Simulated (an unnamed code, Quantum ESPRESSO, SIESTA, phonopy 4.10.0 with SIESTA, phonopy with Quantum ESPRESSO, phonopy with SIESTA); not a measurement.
# SrTi (Pm-3m): what a setting does to phonons from forces, part 3 of 3

Which setting is enough for the force constants of SrTi (Pm-3m)?

Quantum ESPRESSO 7.5; DFT LDA, scalar-relativistic, plane waves, JTH PAW pseudopotentials (first level; the others are named where they enter).

So far, highest optical zone-centre mode (no LO-TO term) (cm⁻¹): step 5 (from forces to phonons, Quantum ESPRESSO LDA (own cell)) 171; step 7 (from forces to phonons, basis TZP) 221; step 10 (force constants by phonopy, basis SZ) 223; step 13 (from forces to phonons, basis SZP) 216; step 16 (force constants by phonopy, basis DZ) 214.

The structure was built from a prototype and need not be the compound's stable phase.

## 18. Forces on displaced atoms, basis DZP

Strictly confined atomic orbitals (DZP) keep the basis small; forces then carry an error of the basis and a ripple from the real-space grid.

This step: DFT LDA, numerical atomic orbitals (DZP), PseudoDojo norm-conserving pseudopotentials converted to PSML (SIESTA 5.4.2).

forces.py

```python
import os
import numpy as np
from ase.io import read, write
from ase.units import Rydberg
from ase.calculators.siesta import Siesta
from ase.calculators.siesta.parameters import Species
from glob import glob

def calculator(label):
    return Siesta(label='siesta', directory=label, command='mpirun -n 4 siesta < PREFIX.fdf > PREFIX.out', xc='PW92', basis_set='DZP',
                  energy_shift=0.005 * Rydberg, mesh_cutoff=800 * Rydberg, spin='non-polarized', pseudo_path=os.path.abspath('pseudo'), symlink_pseudos=True,
                  species=[Species(symbol=e, basis_set='DZP', pseudopotential=e + '.psml') for e in ['Sr', 'Ti']],
                  fdf_arguments={'kgrid.MonkhorstPack': ['12 0 0 0.0', '0 12 0 0.0', '0 0 12 0.0'], 'SCF.DM.Tolerance': 1e-6, 'MaxSCFIterations': 200, 'SCF.MustConverge': True,
                                 'ElectronicTemperature': '0.1 eV', 'SCF.Mixer.Weight': 0.2, 'SCF.Mixer.History': 8, 'Diag.ParallelOverK': True,
                                 'Grid.CellSampling': ['0.5 0.5 0.0', '0.5 0.0 0.5', '0.0 0.5 0.5']})

forces = []
for name in sorted(glob('POSCAR-*')):
    atoms = read(name, format='vasp')
    atoms.calc = calculator(name.replace('POSCAR', 'disp'))
    forces.append(atoms.get_forces())
    print(name, 'energy', round(atoms.get_potential_energy(), 6), 'eV  largest force', round(float(abs(forces[-1]).max()), 5), 'eV/A', flush=True)
np.save('forces.npy', np.array(forces))
```

POSCAR

```
Sr Ti
 1.0000000000000000
     3.7662991999999993    0.0000000000000000    0.0000000000000000
     0.0000000000000000    3.7662991999999993    0.0000000000000000
     0.0000000000000000    0.0000000000000000    3.7662991999999993
 Sr  Ti 
   1   1
Direct
  0.0000000000000000  0.0000000000000000  0.0000000000000000
  0.5000000000000000  0.5000000000000000  0.5000000000000000
```

displace.py

```python
import phonopy
from phonopy.interface.calculator import read_crystal_structure, write_supercells_with_displacements

cell, info = read_crystal_structure('POSCAR', interface_mode='vasp')
ph = phonopy.Phonopy(cell, supercell_matrix=[1, 1, 1], primitive_matrix='P')
ph.generate_displacements(distance=0.02)
write_supercells_with_displacements('vasp', ph.supercell, ph.supercells_with_displacements)
ph.save('phonopy_disp.yaml')
print(len(ph.supercells_with_displacements), 'displaced supercells of', len(ph.supercell), 'atoms')
```

Launch:

```bash
> python displace.py
> python forces.py
```

What it wrote:

```text
POSCAR-001 energy -2542.192484 eV  largest force 0.09109 eV/A
POSCAR-002 energy -2542.192484 eV  largest force 0.0916 eV/A
```

The largest force component is 0.092 eV/Å.

## 19. From forces to phonons, basis DZP

phonons.py

```python
import numpy as np
import phonopy

ph = phonopy.load('phonopy_disp.yaml', produce_fc=False, is_nac=False)
f = np.load('forces.npy')
ph.forces = f - f.mean(axis=1, keepdims=True)
ph.produce_force_constants()
ph.symmetrize_force_constants()
ph.run_qpoints([[0, 0, 0]])
print('THz', np.round(ph.qpoints.frequencies[0], 3))
ph.set_irreps([0, 0, 0], degeneracy_tolerance=0.05)
ph.show_irreps()
```

Launch:

```bash
> python phonons.py
```

What it wrote:

```text
THz [-0. -0.  0.  6.  6.  6.]

-------------------------------
  Irreducible representations
-------------------------------
q-point: [0. 0. 0.]
Point group: m-3m
Point group at q-point: m-3m

Original rotation matrices:

     1         2         3         4         5         6
 --------  --------  --------  --------  --------  --------
  1  0  0  -1  0  0   0 -1  0   0  1  0  -1  0  0   1  0  0
  0  1  0   0 -1  0   1  0  0  -1  0  0   0 -1  0   0  1  0
  0  0  1   0  0 -1   0  0  1   0  0 -1   0  0  1   0  0 -1

     7         8         9        10        11        12
 --------  --------  --------  --------  --------  --------
[...]
13        14        15        16        17        18
 --------  --------  --------  --------  --------  --------
[...]
37        38        39        40        41        42
[...]
43        44        45        46        47        48
[...]
Transformation matrix:

 1.000  0.000  0.000
 0.000  1.000  0.000
 0.000  0.000  1.000

Rotation matrices after transformation matrix:

[...]
C4        S4       C4^2       sgh       C2        sgd
[...]
C4^2       sgh       C2        sgd       C3        S6
[...]
C2        sgd       C3        S6        C4        S4
[...]
C3        S6        C2        sgd       C3        S6
[...]
C4        S4        C3        S6        C4        S4
[...]
C3        S6        C2        sgd       C3        S6
 --------  --------  --------  --------  --------  --------
[...]
C2        sgd       C3        S6        C4        S4
 --------  --------  --------  --------  --------  --------
[...]
0  0 -1   0  0  1   0  0 -1   0  0  1   0  0 -1   0  0  1
  0 -1  0   0  1  0  -1  0  0   1  0  0   0  1  0   0 -1  0

Character table:

  1 (  -0.000): T1u
    ( 3,   0.0) ( 3, 180.0) ( 1,   0.0) ( 1, 180.0) ( 1, 180.0) ( 1,   0.0)
    ( 1,   0.0) ( 1, 180.0) ( 1, 180.0) ( 1,   0.0) ( 1, 180.0) ( 1,   0.0)
    ( 1, 180.0) ( 1,   0.0) ( 1, 180.0) ( 1,   0.0) ( 0,   0.0) ( 0,   0.0)
[...]
4 (   6.000): T1u
[...]
( 0,   0.0) ( 0,   0.0) ( 1, 180.0) ( 1,   0.0) ( 0,   0.0) ( 0,   0.0)
    ( 1, 180.0) ( 1,   0.0) ( 0,   0.0) ( 0,   0.0) ( 1,   0.0) ( 1, 180.0)
```

The highest optical mode goes from 171 cm⁻¹ in the first run to 200 cm⁻¹ in the same cell.

## 20. The two compared: Quantum ESPRESSO LDA JTH PAW 40 (own cell) and SIESTA LDA DZP

Numbers from this step:

```yaml
root_mean_square_difference: 29.01 cm⁻¹
largest_difference: 29.01 cm⁻¹
```

Optical modes, paired by symmetry label. Frequencies side by side, by row:

| q (reciprocal lattice) | mode | Quantum ESPRESSO LDA JTH PAW 40 (own cell) (cm⁻¹) | SIESTA LDA DZP (cm⁻¹) |
| --- | --- | --- | --- |
| 0 0 0 | 4 | 171.1 | 200.2 |
| 0 0 0 | 5 | 171.1 | 200.2 |
| 0 0 0 | 6 | 171.1 | 200.2 |

The largest difference on the solved modes is 29.0 cm⁻¹, 17 % of the first level's highest frequency, on a mode that goes from 171 to 200 cm⁻¹.

## 21. All levels side by side

Results are set side by side.

Optical modes at the zone centre, no LO-TO term. Levels:

| level | volume (Å³/atom) | highest (cm⁻¹) | median (cm⁻¹) | lowest optical (cm⁻¹) | imaginary modes |
| --- | --- | --- | --- | --- | --- |
| Quantum ESPRESSO LDA JTH PAW 40 (own cell) | 26.71 | 171.1 | 171.1 | 171.1 | 0 |
| SIESTA LDA TZP | 26.71 | 220.8 | 220.8 | 220.8 | 0 |
| SIESTA LDA SZ | 26.71 | 223.4 | 223.4 | 223.4 | 0 |
| SIESTA LDA SZP | 26.71 | 215.5 | 215.5 | 215.5 | 0 |
| SIESTA LDA DZ | 26.71 | 214 | 214 | 214 | 0 |
| SIESTA LDA DZP | 26.71 | 200.2 | 200.2 | 200.2 | 0 |

The highest mode spans 171.1 to 223.4 cm⁻¹ over the rows.

## 22. Outcome

```
space group after relaxation                                                : Pm-3m
highest and lowest optical mode, Quantum ESPRESSO LDA JTH PAW 40 (own cell) : 171 and 171 cm⁻¹
highest and lowest optical mode, SIESTA LDA TZP                             : 221 and 221 cm⁻¹
highest and lowest optical mode, SIESTA LDA SZ                              : 223 and 223 cm⁻¹
highest and lowest optical mode, SIESTA LDA SZP                             : 216 and 216 cm⁻¹
highest and lowest optical mode, SIESTA LDA DZ                              : 214 and 214 cm⁻¹
highest and lowest optical mode, SIESTA LDA DZP                             : 200 and 200 cm⁻¹
highest optical zone-centre mode (no LO-TO term) (first level)              : 171.1 cm⁻¹
```

What this shows: No other member holds the modes within 2 cm⁻¹ of SIESTA LDA TZP; the nearest moves one by 2.6 cm⁻¹, so the series doesn't show convergence. Against the plane-wave reference SIESTA LDA TZP misses by 29 % of its highest frequency (root mean square), an offset that the series doesn't resolve (program, basis, potentials); SIESTA LDA DZP comes nearer, at 17 %. With Quantum ESPRESSO LDA the optical modes of SrTi at the zone centre lie at 171 cm⁻¹, so it is stable at Γ. No row of the table has an imaginary mode at the zone centre; other wavevectors were not solved. All members share one cell. These are harmonic frequencies at zero temperature: anharmonic shifts and linewidths and thermal expansion are left out. In a metal the frequencies hang on the k mesh and the smearing, most of all near Kohn anomalies. The unnamed code's run uses PAW files made for PBE under another functional. The structure is a hypothetical one, built on a prototype. The electrons are smeared by 0.1 eV in the forces, which acts like an electron temperature; in a metal or semimetal, modes can move by several per cent with it and with the k mesh.

[Host names and launcher messages were left out of these logs when they were recorded.]

[Logs are printed without paths, hosts, clocks, repeated set-up lines and the standing remarks that a program may print on its own settings, such as how far it seeks lower states.]

[Hosts, paths, dates, database ids (printed as entryN), source tags and the programs' standing remarks are cut or masked in the printed files.]
